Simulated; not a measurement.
# A ladder of settings on liquid Na2CO3 at 1140 K (192 atoms), part 4 of 4

One fixed geometry of liquid Na2CO3 at 1140 K (192 atoms) is solved on a ladder of settings. A setting counts as converged where the r.m.s. difference of forces stays under 1 % of the r.m.s. force.

Kohn-Sham DFT, PBE, PAW (set soft_2), plane waves.

The cell: 32 C, 96 O and 64 Na. The network of bonds at the start is that of the classical potential that made the cell. Only the Γ point is sampled in the main run, in a cell whose shortest periodic width is 14 Å.

So far. Step 10 (Cutoff 500 eV): Forces differ from the reference by 1.7 meV/Å r.m.s., 0.081 % of their size, well within a tolerance of 1 %; the energy by -3.5 meV/atom. Step 11 (Another try, on a changed input): The change made on purpose: scf.mixing.algorithm = "anderson", scf.mixing.beta = 0.95, scf.mixing.ndim = 1 and scf.mixing.preconditioner = "none".

## 14. What the reference run shows (continued)

Electrostatic potential energy in the ac plane at fractional y = 0.116, with atoms of O and C and Na within 0.2 Å of it. With pseudopotentials it is smooth inside the atoms' cores, unlike the true potential.

Ten even steps from '0' (-42 eV) to '9' (8 eV), each cell a mean:
```
9999756888999999999887788999853689999999
9999975114799999998720058999840026689999
9999986214899999998731168999851120028999
5578999889999999999888889999998874258987
0048999999999888999999999999999999999983
4478999999986114899999999999999999999987
9997579999986103899999999999999999999999
9996357889998778999999999999999999878999
9999862257999999999999999998324887202799
9999874456999999999996589997202656535899
9999999999999998888898899999878878999999
9999999999999998888899999999998888999999
9999999999999999999999988889987668998789
9999999999999635899999988889987568982016
9999999999986101699999999999998889995238
9988888999720036999999999985479999999999
9875578999720168999999999840039999999999
9887678999987789999999887665689999999999
9988888999999999999999998789999999999999
9999998888899999999999999899999999999999
9999998743588999999999998889999999999999
9999998600168999952269988889999999999999
9999999865689999940159998899999999999999
9999999999999999997899999999987899998899
```
Columns run along a (14.2 Å; values clipped at the 3rd and 97th percentile), rows up along c (14.2 Å). Atoms in or near the plane, at fractional coordinates: O at (0.93, 0.42), O at (0.73, 0.61), O at (0.88, 0.63), O at (0.47, 0.07), O at (0.70, 0.31), C at (0.31, 0.32), O at (0.36, 0.39), C at (0.77, 0.91), O at (0.85, 0.88), Na at (0.35, 0.74), Na at (0.54, 0.91), Na at (0.02, 0.80), Na at (0.23, 0.10).

Mean Löwdin charges: C +0.64, Na +0.79, O -0.65 e (they miss 0.67 % of the electrons, so they add up to more than the cell's charge). The largest share in the top eV of filled states is O p (99 % of the projected weight), and in the lowest eV of empty states Na s (75 % of the projected weight).

## 15. Local order

Bonds and neighbours are counted at the geometry of the runs.

Density 1.97 g/cm³, 14.89 Å³ an atom.

g(r), total and by pair (bins of 0.2 Å):

```csv
r (Å),total,O-O,O-Na,O-C,Na-Na,Na-C,C-C
1.10,0.24,0.00,0.00,1.42,0.00,0.00,0.00
1.30,3.39,0.00,0.00,20.35,0.00,0.00,0.00
1.50,0.00,0.00,0.00,0.00,0.00,0.00,0.00
1.70,0.00,0.00,0.00,0.00,0.00,0.00,0.00
1.90,0.02,0.06,0.00,0.00,0.00,0.00,0.00
2.10,0.62,1.68,0.60,0.00,0.00,0.00,0.00
2.30,1.78,3.05,3.01,0.00,0.00,0.10,0.00
2.50,1.09,0.04,2.83,0.00,0.00,1.22,0.00
2.70,0.98,0.03,1.97,0.00,0.30,2.49,0.00
2.90,0.88,0.44,1.19,0.13,0.60,2.58,0.00
3.10,0.90,0.54,0.97,0.15,1.22,2.53,0.00
3.30,0.94,0.99,0.77,0.27,1.43,2.08,0.00
3.50,0.90,1.02,0.59,0.61,1.54,1.55,0.00
3.70,1.01,1.31,0.72,0.77,1.45,1.25,0.33
3.90,0.90,0.82,0.84,1.06,1.10,0.84,0.72
4.10,1.06,1.04,1.00,1.48,1.36,0.29,1.46
4.30,1.06,0.95,1.01,1.68,1.15,0.42,1.06
4.50,1.06,1.27,0.95,1.42,1.16,0.28,1.10
4.70,1.04,1.11,0.90,1.35,0.98,0.63,2.18
4.90,0.94,1.08,0.81,1.08,0.88,0.48,2.42
5.10,1.01,1.08,0.90,1.24,1.02,0.58,1.71
5.30,1.11,1.17,0.99,1.32,0.95,0.95,2.16
5.50,0.98,1.09,0.96,1.04,0.85,0.88,0.95
5.70,1.04,1.10,1.07,1.14,0.67,1.15,0.82
5.90,1.02,0.89,1.10,0.99,1.06,1.18,0.83
6.10,0.97,0.96,0.89,0.87,1.01,1.36,0.95
6.30,1.03,0.99,1.12,0.87,0.91,1.22,0.84
6.50,1.04,0.98,1.13,0.79,1.18,1.31,0.48
```

Bonds by pair of elements; cutoffs follow the first minimum of g(r), held within bounds set by covalent radii, and pairs that aren't listed don't count as bonded:

```csv
pair A-B,cutoff (Å),bonds,mean length (Å),spread (Å),shortest (Å),B about A,A about B
O-Na,3.09,354,2.58,0.252,2.06,3.69,5.53
O-C,1.73,96,1.28,0.053,1.14,1,3
```

The cutoff for O-Na falls short of the minimum of g(r), so counts run low and odd coordinations can be artefacts.

How many atoms have how many bonded neighbours:

```csv
element,mean,3,4,5,6,7,8
C,3,32,0,0,0,0,0
Na,5.53,0,8,25,21,9,1
O,4.69,6,34,40,16,0,0
```

For some of the pairs, g(r) has its first main peak near 2.2 Å (O-O), 2.4 Å (O-Na), 1.3 Å (O-C) and 2.8 Å (Na-C).

The surroundings of O39, which bears the longest force, nearest first, numbered as they follow in the input and with coordinates relative to it.

```csv
atom,x,y,z,distance (Å),bonds,Löwdin charge (e),Fx,Fy,Fz (eV/Å)
O39,0.00,0.00,0.00,0.00,5,-0.57,5.11,10.16,10.21
C37,-0.58,-0.53,-0.83,1.14,3,0.70,-7.28,-6.78,-2.97
O38,0.09,-1.43,-1.33,1.95,5,-0.65,3.38,-5.61,-6.05
O40,-1.91,-0.75,-0.81,2.21,4,-0.73,-0.74,1.94,-0.66
Na144,1.38,-1.55,1.24,2.42,5,0.83,-0.02,0.19,0.30
Na155,2.16,-0.14,-1.38,2.56,6,0.78,-0.17,0.02,-0.71
Na174,0.86,1.84,1.73,2.66,6,0.77,-0.11,0.07,-0.28
Na170,-2.43,0.74,0.86,2.68,6,0.80,0.05,-1.45,-0.19
O42,-0.13,-0.10,3.07,3.07,5,-0.58,-7.01,-1.47,-3.11
O48,-0.98,2.87,-0.60,3.10,4,-0.65,0.05,-0.51,0.98
```

The column of bonds counts only the pairs O-Na within 3.09 Å, O-C within 1.73 Å; other neighbours, such as metal atoms beside each other in a compound, aren't counted, and periodic images can show an atom twice.

## 16. Summary of results

| Property | Result |
| --- | --- |
| free energy per atom | -821.2908 eV/atom |
| pressure | 3.128 GPa |
| r.m.s. force component | 2.089 eV/Å |
| gap (highest filled to lowest empty level) | 1.595 eV |
| wall time of the 10 DFT runs | 35 min |

What this shows: Tightening the reference moves its forces by 0.081 % with a cutoff of 500 eV, 0.017 % with the k-mesh 2×2×2 and 3.0e-4 % with the preset high at the same cutoff, within the tolerance. Of the other numerical variants, support functions high (0.26 %) and support functions low (0.27 %) stay within 1 % of the reference. Among the changes of functional, dispersion, potentials or spin set against this reference that can be judged, own harder PAW set (930 eV) moves the forces most, by 9.3 meV/Å r.m.s. (0.44 %). Left aside here: spin polarised (0.012 meV/Å). At 192 atoms the fastest of the runs at a preset level, support functions low, takes roughly 2.6 times the time of plane waves (whose run also made extra analyses, so the like-for-like ratio is larger), in 16 SCF cycles against 11. Differences between support functions and plane waves include what basis error the plane-wave run still has.

Filled and empty levels are parted by 1.60 eV (at Γ alone); a semilocal functional tends to put such gaps too low. In a disordered cell it changes from sample to sample and from frame to frame.

What to keep in mind: In the spin-polarised runs the search for a state of lower energy was switched off. The force components of 2.1 eV/Å r.m.s. reflect the temperature of the frame as well as the gap between the generating potential and DFT. The pressure of 3.1 GPa is that of one thermal frame, in which the classical model's bond lengths enter as well as the volume, without the kinetic term.

Wall times in the study that this comes from, which may hold more runs than are used here (SCF and DOS, Na2CO3, 192 atoms), all on 16 threads of Arm Neoverse V1, shared host:

| level | k-mesh | cutoff | runs | wall time |
| --- | --- | --- | --- | --- |
| PBE | 1×1×1 | 420 eV | 2 | 56 to 61 s each |
| PBE | 1×1×1 | 930 eV | 1 | 3 min |
| PBE+D3(BJ) | 1×1×1 | 420 eV | 1 | 54 s |
| PBE, spin-polarised | 1×1×1 | 420 eV | 1 | 58 s |
| PBE, low-accuracy support functions | 1×1×1 | 420 eV | 1 | 2.6 min |
| PBE | 2×2×2 | 420 eV | 1 | 8.6 min |
| PBE, high-accuracy support functions | 1×1×1 | 631 eV | 1 | 13 min |
| PBE | 1×1×1 | 500 eV | 1 | 66 s |

[Logs are printed without paths, hosts, clocks, repeated set-up lines and the standing remarks that a program may print on its own settings, such as how far it seeks lower states.]

[Hosts, paths, dates, database ids (printed as entryN), source tags and the programs' standing remarks are cut or masked in the printed files.]
